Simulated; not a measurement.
# Be chain started as a strip of triangles: one chain at several levels of theory, part 3 of 4

Wanted: the relaxed geometry and the open channels of the Be chain started as a strip of triangles, by several methods.

DFT PBE, plane waves, PAW; relaxation of a chain's period (the session's first sound run).

So far, conductance of the lead as this run defines it (G₀): step 3 (the perfect wire, level PBE, k-mesh 1×1×38) 3.00; step 5 (LDA, another cell) 3.00.

## Step 7: Bands of the perfect wire, level RPBE, k-mesh 1×1×37

This step: DFT RPBE, plane waves, PAW; channels and complex bands of a perfect chain.

The channels are counted again under RPBE, at the period that it gave.

input.yaml reads:

```yaml
crystal:
  lattice:
    - [9.0, 0.0, 0.0]
    - [0.0, 7.5, 0.0]
    - [0.0, 0.0, 2.1744250575]
  atoms:
    - { symbol: Be, position: [0.401303793, 0.5, 0.0] }
    - { symbol: Be, position: [0.598696207, 0.5, 0.5] }
kpoints:
  mp_grid: { grid: [1, 1, 37] }
  band_path: { path: ["Γ", Z], npoints: 60 }
scf:
  occupations: { method: fermi_dirac, width: 0.05 }
hamiltonian:
  xc: rpbe
output:
  transmission:
    e_range: [-2, 2]
    de: 0.035
    kmesh: [1, 1]
    reduced_basis: true
    leads: [[0, 0]]
  dos: { projected: true, e_range: [-6, 4] }
```

Run with:

```sh
dft run input.yaml --threads 4 --pin off --max-ram 8192MiB --backend cpu --events-out ev --progress --plain --runs-dir out
```

Numbers of over 12 decimals in the logs are rounded to 6 here.

What it wrote:

```text
[...]
Crystal: 2 atoms, lattice volume = 146.774 Å³
Basis set: ecut = 420 eV, 2909 PW (Γ)
Bands: 6, of which v1, the nominal top of the filled ones, is band 2 counted from 1 (1 counted from 0)
Symmetry: 8 space group operations
[...]
k-points: 19 of 37
[...]
Fermi energy:    -3.014921 eV
[...]
--- Band table (eV; the first three rows and the last of 19) ---
[...]
--- Transmission ---
  basis      : 595 plane waves across, 3 finite elements along
  points     : 1, standing for a mesh of 1 x 1
[...]
crystal 0  : Be2, at the sites [0, 0], period 2.1744 Å: whole cells are its period
[...]
filled         : 3.7 meV under the level at which it is neutral
    channels       : 3.000000e0 a spin
[...]
[key lines of the parts left out:]
SCF converged after 6 iterations
Free energy (F): -183.964276 eV
```

Elapsed: 9.6 s, on 4 threads of Intel Xeon 6975P-C (Granite Rapids), shared host; peak memory 0.55 GiB.

Open channels of the lead, one spin against energy, zero at the Fermi level:

energy (eV), open channels of the lead, one spin and a bar from the least value:
```
    -2.00       1.00 
    -1.90       1.00 
    -1.79       1.00 
    -1.69       2.00 ###############
    -1.58       2.00 ###############
    -1.48       2.00 ###############
    -1.37       2.00 ###############
    -1.23       2.00 ###############
    -1.12       2.00 ###############
    -1.02       2.00 ###############
    -0.92       2.00 ###############
    -0.81       2.00 ###############
    -0.70       2.00 ###############
    -0.60       2.00 ###############
    -0.49       2.00 ###############
    -0.39       3.00 ##############################
    -0.28       3.00 ##############################
    -0.18       3.00 ##############################
    -0.07       3.00 ##############################
    -0.01       3.00 ##############################
     0.07       3.00 ##############################
     0.17       3.00 ##############################
     0.28       1.00 
     0.38       2.00 ###############
     0.48       2.00 ###############
     0.59       2.00 ###############
     0.69       2.00 ###############
     0.80       2.00 ###############
     0.91       2.00 ###############
     1.01       2.00 ###############
     1.11       2.00 ###############
     1.22       2.00 ###############
     1.36       2.00 ###############
     1.47       2.00 ###############
     1.57       2.00 ###############
     1.68       2.00 ###############
     1.78       2.00 ###############
     1.89       2.00 ###############
     1.99       2.00 ###############
```

At the computed energy nearest the Fermi level there are 3 channels a spin, and the thermal average gives 3.00 G₀.

## Step 8: Relaxation of atoms and period

This step: DFT PBEsol, plane waves, PAW; relaxation of a chain's period.

The relaxation is repeated under another functional. PBEsol weakens PBE's gradient terms and usually lands between LDA and PBE.

input.yaml reads:

```yaml
crystal:
  lattice:
    - [9.0, 0.0, 0.0]
    - [0.0, 7.5, 0.0]
    - [0.0, 0.0, 1.87872]
  atoms:
    - { symbol: Be, position: [0.410826667, 0.5, 0.0], spin: 0.5 }
    - { symbol: Be, position: [0.589173333, 0.5, 0.5], spin: 0.5 }
magnetization:
  spin_polarized: true
kpoints:
  mp_grid: { grid: [1, 1, 43] }
scf:
  occupations: { method: fermi_dirac, width: 0.05 }
hamiltonian:
  xc: pbesol
relax:
  cell: { fix: [a, b, alpha, beta, gamma] }
  max_steps: 60
```

What it wrote:

```text
[...]
Crystal: 2 atoms, lattice volume = 126.814 Å³
Basis set: ecut = 420 eV, 2465 PW (Γ), exchange–correlation on 128×108×30 points (8 copies of the dense FFT grid, shifted against one another)
Bands: 7, of which v1, the nominal top of the filled ones, is band 2 counted from 1 (1 counted from 0)
Symmetry: 8 space group operations
[...]
0.000000       0.088424      -0.000000
        0.000000      -0.000000       0.020293
  P = ⅓ Tr σ = 0.0871 GPa (0.871 kbar)
--- Relaxed structure (6 steps of the walk, 6 accepted, 1 SCFs on fresh bases) ---
[...]
cell:  # Å, volume = 145.5574 Å³
    - [9.0, 0, 0]
    - [0, 7.5, 0]
    - [0, 0, 2.156407]
  atoms:
    - { symbol: Be, position: [0.402593, 0.500000, 0.0] }
    - { symbol: Be, position: [0.597407, 0.500000, 0.500000] }
[key lines of the parts left out:]
SCF converged after 5 iterations
Magnetization: -0.0000 μB (2.0000 up, 2.0000 down)
Free energy (F): -176.800912 eV
Fermi energy:    -3.113422 eV
```

Elapsed: 7.6 s, on 4 threads; peak memory 0.45 GiB.

The steps of the relaxation:

| step | energy less that of the first step (eV) | largest force component (eV/Å) | pressure (GPa) | volume (Å³) |
| --- | --- | --- | --- | --- |
| 1 | 0.0000 | 1.6781 | 4.50 | 126.81 |
| 2 | -0.3698 | 0.9026 | 2.61 | 133.00 |
| 3 | -0.5646 | 0.2846 | 1.11 | 139.18 |
| 4 | -0.6164 | 0.0388 | 0.11 | 145.52 |
| 5 | -0.6166 | 0.0134 | 0.07 | 145.53 |
| 6 | -0.6166 | 0.0017 | 0.08 | 145.56 |
| 7* | -0.6180 | 0.0011 | 0.09 | 145.56 |

Relaxation steps marked * repeat the geometry before them on a plane-wave basis chosen anew for their cell, so energy and pressure can jump there.

Forces are held to the 8 operations that the run works with; a distortion that breaks them can't arise in this run.

| cell as run | before | after | change |
| --- | --- | --- | --- |
| c (Å) | 1.879 | 2.156 | +14.8 % |

The atoms that moved most (Å, along periodic axes as changes of fractional coordinates times the final cell, across vacuum about the mean position):

| atom | dx | dy | dz | length |
| --- | --- | --- | --- | --- |
| Be1 | -0.074 | 0.000 | 0.000 | 0.074 |
| Be2 | 0.074 | 0.000 | 0.000 | 0.074 |

The relaxed structure:

```xyz
2
Lattice="9.0000 0.0000 0.0000 0.0000 7.5000 0.0000 0.0000 0.0000 2.1564" Properties=species:S:1:pos:R:3
Be    3.6233    3.7500    0.0000
Be    5.3767    3.7500    1.0782
```

The cell's length comes to 2.156 Å, -0.1 % against the first run, with no moment. That is +15 % against the start, more than a small adjustment.

## Step 9: Bands of the perfect wire, level PBEsol, k-mesh 1×1×38

This step: DFT PBEsol, plane waves, PAW; channels and complex bands of a perfect chain.

The channels are counted again under PBEsol, at the period that it gave.

input.yaml reads:

```yaml
crystal:
  lattice:
    - [9.0, 0.0, 0.0]
    - [0.0, 7.5, 0.0]
    - [0.0, 0.0, 2.1564065974]
  atoms:
    - { symbol: Be, position: [0.402592738, 0.5, 0.0] }
    - { symbol: Be, position: [0.597407262, 0.5, 0.5] }
kpoints:
  mp_grid: { grid: [1, 1, 38] }
  band_path: { path: ["Γ", Z], npoints: 60 }
scf:
  occupations: { method: fermi_dirac, width: 0.05 }
hamiltonian:
  xc: pbesol
output:
  transmission:
    e_range: [-2, 2]
    de: 0.035
    kmesh: [1, 1]
    reduced_basis: true
    leads: [[0, 0]]
  dos: { projected: true, e_range: [-6, 4] }
```

What it wrote:

```text
[...]
Crystal: 2 atoms, lattice volume = 145.557 Å³
Basis set: ecut = 420 eV, 2865 PW (Γ)
Bands: 6, of which v1, the nominal top of the filled ones, is band 2 counted from 1 (1 counted from 0)
Symmetry: 8 space group operations
[...]
k-points: 20 of 38
[...]
Fermi energy:    -3.109084 eV
[...]
--- Band table (eV; the first three rows and the last of 20) ---
[...]
--- Transmission ---
  basis      : 595 plane waves across, 3 finite elements along
  points     : 1, standing for a mesh of 1 x 1
[...]
crystal 0  : Be2, at the sites [0, 0], period 2.1564 Å: whole cells are its period
[...]
filled         : 0.6 meV over the level at which it is neutral
    channels       : 3.000000e0 a spin
[...]
[key lines of the parts left out:]
SCF converged after 6 iterations
Free energy (F): -176.801014 eV
```

Run time: 10 s. Hardware: 4 threads; peak memory 0.53 GiB.

At the computed energy nearest the Fermi level there are 3 channels a spin, and the thermal average gives 3.00 G₀.

## Step 10: Comparing the runs

Times are for 4 threads of Intel Xeon 6975P-C (Granite Rapids), shared host. Results by setting:

| no. | level | conductance of the lead as this run defines it (G₀) | time | memory (GiB) |
| --- | --- | --- | --- | --- |
| 1 | PBE | 3.000 | 9.4 s | 0.53 |
| 2 | LDA | 3.000 | 9.2 s | 0.54 |
| 3 | RPBE | 3.000 | 9.6 s | 0.55 |
| 4 | PBEsol | 3.000 | 10 s | 0.53 |

The runs together. Open channels of the lead against energy, zero at the Fermi level:

| energy (eV) | PBE | LDA | RPBE | PBEsol |
| --- | --- | --- | --- | --- |
| -2.000 | 1 | 1 | 1 | 1 |
| -1.790 | 1 | 1 | 1 | 1 |
| -1.615 | 2 | 2 | 2 | 2 |
| -1.405 | 2 | 2 | 2 | 2 |
| -1.195 | 2 | 2 | 2 | 2 |
| -0.985 | 2 | 2 | 2 | 2 |
| -0.810 | 2 | 2 | 2 | 2 |
| -0.600 | 2 | 2 | 2 | 2 |
| -0.390 | 3 | 3 | 3 | 3 |
| -0.215 | 3 | 3 | 3 | 3 |
| -0.005 | 3 | 3 | 3 | 3 |
| 0.205 | 3 | 3 | 3 | 3 |
| 0.415 | 2 | 2 | 2 | 2 |
| 0.590 | 2 | 2 | 2 | 2 |
| 0.800 | 2 | 2 | 2 | 2 |
| 1.010 | 2 | 2 | 2 | 2 |
| 1.185 | 2 | 2 | 2 | 2 |
| 1.395 | 2 | 2 | 2 | 2 |
| 1.605 | 2 | 2 | 2 | 2 |
| 1.815 | 2 | 2 | 2 | 2 |

## Step 11: The relaxed wire, cutoff 1080 eV

This step: DFT PBE, plane waves, PAW (JTH); relaxation of a chain's period.

The same functional on other atomic datasets tests how far the result hangs on the treatment of the cores. Against the first PBE run of this kind, the cutoff is 1080 eV against 420.

input.yaml reads:

```yaml
crystal:
  lattice:
    - [9.0, 0.0, 0.0]
    - [0.0, 7.5, 0.0]
    - [0.0, 0.0, 1.87872]
  atoms:
    - { symbol: Be, position: [0.410826667, 0.5, 0.0], spin: 0.5 }
    - { symbol: Be, position: [0.589173333, 0.5, 0.5], spin: 0.5 }
magnetization:
  spin_polarized: true
kpoints:
  mp_grid: { grid: [1, 1, 43] }
scf:
  occupations: { method: fermi_dirac, width: 0.05 }
hamiltonian:
  xc: pbe
  pseudopotentials: { kind: paw, source: jth }
relax:
  cell: { fix: [a, b, alpha, beta, gamma] }
  max_steps: 60
```

What it wrote:

```text
[...]
0.000000       0.087653       0.000000
        0.000000       0.000000       0.026083
  P = ⅓ Tr σ = 0.0901 GPa (0.901 kbar)
--- Relaxed structure (6 steps of the walk, 6 accepted, 1 SCFs on fresh bases) ---
[...]
cell:  # Å, volume = 145.6150 Å³
    - [9.0, 0, 0]
    - [0, 7.5, 0]
    - [0, 0, 2.157260]
  atoms:
    - { symbol: Be, position: [0.402438, 0.5, 0] }
    - { symbol: Be, position: [0.597562, 0.5, 0.5] }
[key lines of the parts left out:]
SCF converged after 6 iterations
Magnetization: -0.0000 μB (4.0000 up, 4.0000 down)
Free energy (F): -800.202739 eV
Fermi energy:    -2.968564 eV
```

The job ended after 32 s (4 threads; peak memory 1 GiB).

The cell's length comes to 2.157 Å, -0.0 % against the first run, with no moment. That is +15 % against the start, more than a small adjustment.

## Step 12: Relaxation of atoms and period

This step: DFT PBE, plane waves, PAW; relaxation of a chain's period.

No moment formed, so a run without spin should agree; this checks it and saves time.

input.yaml, the sections that differ from step 11:

```yaml
crystal:
  lattice:
    - [9.0, 0.0, 0.0]
    - [0.0, 7.5, 0.0]
    - [0.0, 0.0, 1.87872]
  atoms:
    - { symbol: Be, position: [0.410826667, 0.5, 0.0] }
    - { symbol: Be, position: [0.589173333, 0.5, 0.5] }
hamiltonian:
  xc: pbe
# kpoints, scf, relax: as in step 11
# magnetization: removed
```

What it wrote:

```text
[...]
Crystal: 2 atoms, lattice volume = 126.814 Å³
Basis set: ecut = 420 eV, 2465 PW (Γ), exchange–correlation on 128×108×30 points (8 copies of the dense FFT grid, shifted against one another)
Bands: 6, of which v1, the nominal top of the filled ones, is band 2 counted from 1 (1 counted from 0)
Symmetry: 8 space group operations
[...]
k-points: 22 of 43
[...]
0.155697      -0.000000       0.000000
       -0.000000       0.087574       0.000000
        0.000000       0.000000       0.017639
  P = ⅓ Tr σ = 0.0870 GPa (0.870 kbar)
--- Relaxed structure (6 steps of the walk, 6 accepted, 1 SCFs on fresh bases) ---
[...]
cell:  # Å, volume = 145.6464 Å³
    - [9.0, 0, 0]
    - [0, 7.5, 0]
    - [0, 0, 2.157725]
  atoms:
    - { symbol: Be, position: [0.402366, 0.5, 0] }
    - { symbol: Be, position: [0.597634, 0.5, 0.5] }
[key lines of the parts left out:]
SCF converged after 5 iterations
Free energy (F): -181.904787 eV
Fermi energy:    -3.094769 eV
```

The job ended after 2.7 s (4 threads; peak memory 0.44 GiB).

The cell's length comes to 2.158 Å, -0.0 % against the first run, with spin left out. That is +15 % against the start, more than a small adjustment.

## Step 13: Comparing the runs

Times are for 4 threads of Intel Xeon 6975P-C (Granite Rapids), shared host. The series side by side:

| no. | level | cell length along the wire (Å) | time | memory (GiB) |
| --- | --- | --- | --- | --- |
| 1 | PBE | 2.158 | 8.7 s | 0.45 |
| 2 | LDA | 2.135 | 5.4 s | 0.4 |
| 3 | RPBE | 2.174 | 7.9 s | 0.45 |
| 4 | PBEsol | 2.156 | 7.6 s | 0.45 |
| 5 | PBE, JTH files | 2.157 | 32 s | 1.0 |
| 6 | PBE, no spin | 2.158 | 2.7 s | 0.44 |

## Step 14: With spin-orbit coupling

This step: DFT PBE, plane waves, fully relativistic PAW; channels of a perfect chain with spin-orbit coupling.

Spin-orbit coupling mixes the spins and splits bands that cross or touch without it, so it can open or close channels. Fully relativistic datasets take the place of the scalar ones. The window is narrow, since spinor matrices are twice as large.

input.yaml reads:

```yaml
crystal:
  lattice:
    - [9.0, 0.0, 0.0]
    - [0.0, 7.5, 0.0]
    - [0.0, 0.0, 2.1577247137]
  atoms:
    - { symbol: Be, position: [0.402366666, 0.5, 0.0] }
    - { symbol: Be, position: [0.597633334, 0.5, 0.5] }
kpoints:
  mp_grid: { grid: [1, 1, 38] }
  band_path: { path: ["Γ", Z], npoints: 60 }
scf:
  occupations: { method: fermi_dirac, width: 0.05 }
hamiltonian:
  xc: pbe
  pseudopotentials: { kind: paw_fr }
output:
  transmission:
    e_range: [-0.42, 0.42]
    de: 0.035
    kmesh: [1, 1]
    reduced_basis: false
    leads: [[0, 0]]
magnetization:
  noncollinear: true
  spin_orbit: true
```

What it wrote:

```text
[...]
non-collinear run that drives no moment, with spin-orbit: no starting moment large enough to seed its density (crystal.atoms[].spin), no starting occupations that ask for one, no magnetisation constraint and no magnetic field, so the semilocal B_xc is pinned to zero
Crystal: 2 atoms, lattice volume = 145.646 Å³
Basis set: ecut = 420 eV, 2865 PW (Γ)
Bands: 12, of which v1, the nominal top of the filled ones, is band 4 counted from 1 (3 counted from 0)
Symmetry: 8 space group operations + 8 with time reversal
[...]
k-points: 20 of 38
Projection manifold: j_resolved (fully-relativistic pseudo-atomic orbitals)
[...]
SCF iter   1: F=—  HF=-182.834072 eV  |F-HF|=—  |Δ(HF+E_count)|=         —  Δρ=2.73e-2  dr2=2.75e0  dr2_m=0.00e0 (ungated)  ethr=3.10e-3  |M|=0.00e0 ∫|m|=0.00e0 μB  |m|>n=0.0e0 m-floor=0.0e0 τ_xc=0.0e0  β_m=1.00  ⟨swp⟩=8.7  Hψ=1055  notcnv=0
[...]
spin=Noncollinear: LDOS preconditioning applied to the charge; magnetization (m_x, m_y, m_z) channels mix plain (no charge-response kernel on spin).
SCF iter   2: F=—  HF=-181.869868 eV  |F-HF|=—  |Δ(HF+E_count)|=   9.64e-1  Δρ=1.41e-2  dr2=3.83e-1  dr2_m=0.00e0 (ungated)  ethr=3.10e-3  |M|=0.00e0 ∫|m|=0.00e0 μB  |m|>n=0.0e0 m-floor=0.0e0 τ_xc=0.0e0  β_m=0.92  ⟨swp⟩=3.0  Hψ=349  notcnv=0  defer=42
[...]
SCF iter   8: F=-181.905041 eV  HF=-181.905041 eV  |F-HF|=1.16e-10  |Δ(HF+E_count)|=   3.16e-9  Δρ=2.39e-7  dr2=2.15e-10  dr2_m=0.00e0 (ungated)  ethr=3.54e-10  |M|=0.00e0 ∫|m|=0.00e0 μB  |m|>n=0.0e0 m-floor=0.0e0 τ_xc=0.0e0  ⟨swp⟩=1.0  Hψ=312  notcnv=0
SCF 1 converged in 8 iterations: F = -181.905041 eV  dr2 = 2.15e-10
[...]
transmission: 3 of 3 steps passed
SCF converged after 8 iterations
Magnetization: |M| = 0.0000 μB,  M = (+0.0000, +0.0000, +0.0000) μB
Absolute magnetization: 0.0000 μB (∫|m|)
  site 0: m = (+0.0000, +0.0000, +0.0000) μB, |m| = 0.0000 μB  (R = 0.85 Å)
  site 1: m = (+0.0000, +0.0000, +0.0000) μB, |m| = 0.0000 μB  (R = 0.85 Å)
Free energy (F): -181.905041 eV
[...]
Internal energy: -181.891905 eV  (E = F + TS)
E sigma→0 (E₀):  -181.898473 eV
Entropy (-TS):   -0.013136 eV (-6.568 meV/atom)
Fermi energy:    -3.089641 eV
[...]
--- Band table (eV; the first three rows and the last of 20) ---
  k-point 0: bands = [-8.7951, -8.7951, -4.7883, -4.7883, -3.5562, -3.5562, -2.7153, -2.7153, ... 4 higher]
  k-point 1: bands = [-8.7798, -8.7798, -4.7728, -4.7728, -3.5344, -3.5344, -2.6936, -2.6936, ... 4 higher]
  k-point 2: bands = [-8.7340, -8.7340, -4.7265, -4.7265, -3.4693, -3.4693, -2.6285, -2.6285, ... 4 higher]
  k-point 19: bands = [-3.9410, -3.9410, -3.9410, -3.9410, 2.9694, 2.9694, 2.9694, 2.9694, ... 4 higher]
--- Transmission ---
  basis      : 595 plane waves across, 3 finite elements along
  points     : 1, standing for a mesh of 1 x 1
[...]
crystal 0  : Be2, at the sites [0, 0], period 2.1577 Å: whole cells are its period
[...]
filled         : 1.1 meV over the level at which it is neutral
    channels       : 6.000000e0 of both spins
[...]
```

It took 5.3 min on 4 threads; peak memory 3.6 GiB.

This step gave:

```yaml
energy_at_zero_smearing: -181.8985 eV
channels_at_the_energy_nearest_the_fermi_level_both_spins: 6
```

(Part 3 of 4 ends here.)

[Logs are printed without paths, hosts, clocks, repeated set-up lines and the standing remarks that a program may print on its own settings, such as how far it seeks lower states.]

[Hosts, paths, dates, database ids (printed as entryN), source tags and the programs' standing remarks are cut or masked in the printed files.]
